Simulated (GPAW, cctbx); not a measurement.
# How far are the atoms of RbBr from free atoms?

Question: by how much does bonding change the X-ray structure factors of RbBr, how firmly does DFT give the change, and what does a routine refinement make of it?

The structure was built from the rock-salt structure type, with a starting volume within about 10 % of a database entry's, and then relaxed; it need not be the stable form. All numbers below are calculated.

## 1. Find the equilibrium geometry

The density hangs on the geometry, so cell and atoms are relaxed first, with the symmetry held. The cutoff is set higher than for the density because stress converges slowly with plane waves.

Settings: GPAW 26.7.0, PBE, 570 eV, 4×4×4 k-points, Fermi–Dirac width 0.05 eV, BFGS to 0.03 eV/Å.

```text
cell
1.0
     0.000000000    3.443572926    3.443572926
     3.443572926    0.000000000    3.443572926
     3.443572926    3.443572926    0.000000000
Rb Br
1 1
Direct
0.000000000 0.000000000 0.000000000
0.500000000 0.500000000 0.500000000
```

```console
$ OMP_NUM_THREADS=1 mpirun -n 4 gpaw python run.py > gpaw.log
```

```text
BFGS:    0       -6.056725        0.199838
BFGS:    1       -6.058390        0.183707
BFGS:    2       -6.068123        0.013590
cell  4.9568 4.9568 4.9568  60.00 60.00 60.00
volume 86.119 A^3, largest force 0.000 eV/A, largest stress 0.05 GPa
```

After 2 steps the volume has changed by +5.4 % and the energy by -0.011 eV; the largest stress left is 0.05 GPa. It took 19 s on 4 cores of Arm Neoverse N1 (shared host), peak memory 0.77 GiB.

Relaxed structure: Fm-3m (no. 225), a = 7.0100 Å, b = 7.0100 Å, c = 7.0100 Å, α = 90.00°, β = 90.00°, γ = 90.00°.

```
atom  mult.    x  y  z
 Rb1      4    0  0  0
 Br1      4  1/2  0  0
```

## 2. The all-electron density

X-rays see the whole electron density, so the PAW density is rebuilt with its core regions. Subtracting spherical free atoms from the same code cancels the cores and leaves the deformation density Δρ, the part due to bonding.

Settings: PBE, 450 eV, 5×5×5 k-points, Fermi–Dirac width 0.05 eV; primitive cell of 2 atoms.

```console
$ OMP_NUM_THREADS=1 mpirun -n 4 gpaw python run.py > gpaw.log
```

```text
|iter:   1|       0s |   -6.226286 | -1.08 |       |
|iter:   2|       0s |   -6.191539 | -2.99 | -1.27 |
|iter:   3|       0s |   -6.057015 | -1.80 | -1.30 |
...
|iter:   6|       1s |   -6.064868c| -5.47 | -2.91 |
|iter:   7|       2s |   -6.064884c| -6.35 | -3.41 |
|iter:   8|       2s |   -6.064884c| -7.65c| -4.34c|
```

```text
grid (50, 50, 50)  electrons 72.000  moved by bonding 0.387 e
deformation density beyond 0.5 A of the nuclei: max 0.035, min -0.011 e/A^3
atom        x       y       z   Voronoi charge  moment
Rb1    0.0000  0.0000  0.0000      0.276       0.00
Br2    0.5000  0.5000  0.5000     -0.276       0.00
mean inner potential of superposed free atoms 10.160 V
total magnetic moment 0.000 muB
```

Deformation density in a plane through the shortest contact of the Rb atom at the origin, in 0.01 e/Å³ (clipped at ±99); x from -1.6 to 5.1 Å, y from 2.4 down to -2.4 Å:

```text
  0   1   2   3   3   2   1   0  -1  -1  -1   0   0  -1  -1  -1
 -1   0   1   1   2   1   0  -1  -1  -1   0   0   0  -1  -1  -1
 -1  -1   0   0   0   0  -1  -1  -1   0   0   1   1   0   0  -1
 -1  -1  -1   0   0  -1  -1  -1   0   1   2   3   3   2   1   0
  0  -1   0   0   0   0  -1  -1   0   2   3   3   3   3   2   0
  0   0   0  -1   .   0   0   0   1   3   2   .  -1   2   3   1
  0   0   0   .   .   0   0   0   1   3   1   .   .   1   3   1
  0   0   0  -1   .   0   0   0   1   3   2   .  -1   2   3   1
  0  -1   0   0   0   0  -1  -1   0   2   3   3   3   3   2   0
 -1  -1  -1   0   0  -1  -1  -1   0   1   2   3   3   2   1   0
 -1  -1   0   0   0   0  -1  -1  -1   0   0   1   1   0   0  -1
 -1   0   1   1   2   1   0  -1  -1  -1   0   0   0  -1  -1  -1
  0   1   2   3   3   2   1   0  -1  -1  -1   0   0  -1  -1  -1
```

Atoms in or within 0.15 Å of the plane: Rb (0.0, 0.0), Br (3.5, 0.0) Å. Dots mark points within about 0.45 Å of a nucleus; large values next to them are atomic features.

Br gains most (-0.28 e) and Rb loses most (+0.28 e), as electronegativity suggests. Such charges fall far short of formal ones, since overlapping free atoms already put density on their neighbours. Along the shortest contact from the Rb atom at the map's origin, Rb–Br at 3.51 Å, Δρ is +0.01 e/Å³ at the midpoint and highest, +0.03, 2.48 Å from Rb (points within 0.5 Å of a nucleus left out): little piles up between the atoms, as in an ionic contact (the run has a band gap). Point values carry grid noise of about 0.01 e/Å³. The run needed 8 iterations, 8.9 s.

## 3. From the density to structure factors

The Fourier components of Δρ, added to those of the free atoms, give the static X-ray structure factors; the Mott–Bethe relation turns them into the Fourier components V of the potential that fast electrons feel.

```text
static structure factors of the conventional cell: F in electrons, V (Mott-Bethe) in volts
   h  k  l      d  |F| table  |F| free   |F| DFT   change   |V| free  |V| DFT  change %
   1  1  1  4.0472     6.027     6.089     5.214   -0.875     0.417    0.607     45.8
   0  2  0  3.5050   249.873   249.927   250.847    0.921     6.224    6.073     -2.4
   0  2  2  2.4784   227.805   227.907   227.925    0.018     4.912    4.910     -0.0
   1  3  1  2.1136     6.140     6.128     6.391    0.263     0.111    0.096    -14.0
   2  2  2  2.0236   212.171   212.236   211.995   -0.241     4.128    4.141      0.3
   0  4  0  1.7525   200.326   200.316   200.167   -0.150     3.583    3.589      0.2
   1  3  3  1.6082     5.024     5.108     5.255    0.146     0.100    0.094     -5.1
   0  4  2  1.5675   190.880   190.805   190.643   -0.163     3.178    3.183      0.2
   2  4  2  1.4309   183.042   182.920   182.783   -0.137     2.863    2.867      0.1
   3  3  3  1.3491     4.400     4.489     4.539    0.050     0.085    0.084     -1.4
   1  5  1  1.3491     4.400     4.489     4.511    0.022     0.085    0.084     -0.6
   0  4  4  1.2392   170.446   170.262   170.205   -0.057     2.406    2.407      0.0
   1  5  3  1.1849     4.206     4.268     4.262   -0.006     0.070    0.070      0.2
   2  4  4  1.1683   165.180   164.972   164.935   -0.036     2.235    2.235      0.0
```

The largest X-ray change is +0.92 e on 020, 0.4 % of |F|. For electrons V goes as (Z − F)/g², so a change of F counts against Z − F, which is small at low angle and wherever the atoms' terms cancel: |V| of 111 moves by +45.8 % (0.42 to 0.61 V) against -14.4 % in |F|. The last three rows change by 0.06 e or less, against 0.92 e at the top: the effect is concentrated at low angle. The tabulated Hartree–Fock atoms differ from the free DFT atoms by up to 0.21 e, so the choice of reference atom matters too.

## 4. The functional ladder

The same geometry is run with other functionals, to see whether the bonding signal is larger than the spread between approximations. Free atoms are LDA for LDA and PBE otherwise, meta-GGAs and hybrids keep PBE cores; hybrids take a coarser mesh, so PBE is repeated on it.

```csv
run,ΔF 020 (e),ΔF 111 (e),ΔF 131 (e),q(Br) (e),moved (e),time
PBE,+0.921,-0.875,+0.263,-0.276,0.387,8.9 s
LDA,+0.801,-0.811,+0.244,-0.258,0.352,7.4 s
RPBE,+1.023,-0.921,+0.292,-0.293,0.441,7.9 s
r2SCAN,+0.961,-0.928,+0.279,-0.294,0.417,39 s
HSE06 3×3×3,+0.953,-0.925,+0.287,-0.294,0.415,3.1 min
PBE 3×3×3,+0.924,-0.877,+0.263,-0.277,0.388,7.4 s
PBE 300 eV,+0.920,-0.875,+0.263,-0.276,0.386,7 s
PBE 650 eV,+0.920,-0.875,+0.263,-0.277,0.388,9.7 s
PBE 2×2×2,+0.967,-0.914,+0.265,-0.286,0.402,6.6 s
PBE 150 eV (unsound),+0.899,-0.888,+0.258,-0.276,0.406,5.9 s
```

At the base's settings ΔF(020) spans +0.801 to +1.023 e, a spread of 24 % of the PBE value; over the three listed reflections the spread is at most 24 %, so sign and size hold across the functionals. Like for like on the coarse mesh, ΔF(020) goes from +0.924 e (PBE) to +0.953 e (HSE06), at 25 times the time; the mesh alone moves PBE by +0.003 e. The run marked unsound (cutoff far too low) misses ΔF(020) by 0.022 e. The hybrid runs use crystal symmetry and a single coarse mesh, with no separate check of either. Times are from shared hosts.

## 5. What a spherical-atom refinement makes of it

Routine crystallography fits spherical atoms. To see the bias, intensities are simulated from tabulated atoms plus the DFT change ΔF, so that bonding alone can misfit (3838 reflections of the full sphere, merged to the counts below, to 0.45 Å, 0.5 % proportional noise plus counting noise, assumed isotropic U as listed, Δρ smeared by the mean U) and refined with cctbx over different ranges.

```csv
range,data,R1,GooF,U Rb1 (true 0.003),U Br1 (true 0.0031),largest shift (Å),"Δρ max, min (e/Å³)"
all data,131,0.0017,1.04,0.0030,0.0031,0.0000,"0.12, -0.06"
"low resolution, d > 0.84",29,0.0016,1.41,0.0030,0.0031,0.0000,"0.05, -0.03"
"high order, d < 0.75",93,0.0018,0.93,0.0030,0.0031,0.0000,"0.10, -0.06"
"occupancies free, d > 0.7",46,0.0015,1.25,0.0030,0.0031,0.0000,"0.05, -0.05"
```

With all data GooF is 1.04, diluted by the many high-angle data; the misfit shows at low resolution; the top residual peak lies 3.04 Å from Br and 3.04 Å from Br. No U is off by more than 3 s.u. at low resolution. Symmetry fixes every coordinate, so the shifts are zero by construction. With Rb1 held at 1 and the scale free, the other occupancies refine to Br1 1.000(0.001), within three s.u. of full.

## 6. Answer

Bonding moves 0.39 e in the primitive cell of RbBr and changes the structure factors of the conventional cell in the table above by at most 0.92 e (020, 0.4 %), and among reflections above 2 % of the strongest by up to 14.4 % (111). The shortest bond, Rb–Br, has Δρ = +0.01 e/Å³ at its midpoint, which with the charge transfer marks a mainly ionic contact. At the base's settings ΔF(020) spans +0.801 to +1.023 e, a spread of 24 % of the PBE value; over the three listed reflections the spread is at most 24 %, so sign and size hold across the functionals. With all data GooF is 1.04, diluted by the many high-angle data. Limits: static density, frozen cores, no spin–orbit coupling.

[Outputs are excerpts: Python notices, other lines and further rows are left out; steps that failed or that the build refused (PBEsol, TPSS) are not shown.]

[Logs are printed without paths, hosts, clocks, repeated set-up lines and the standing remarks that a program may print on its own settings, such as how far it seeks lower states.]
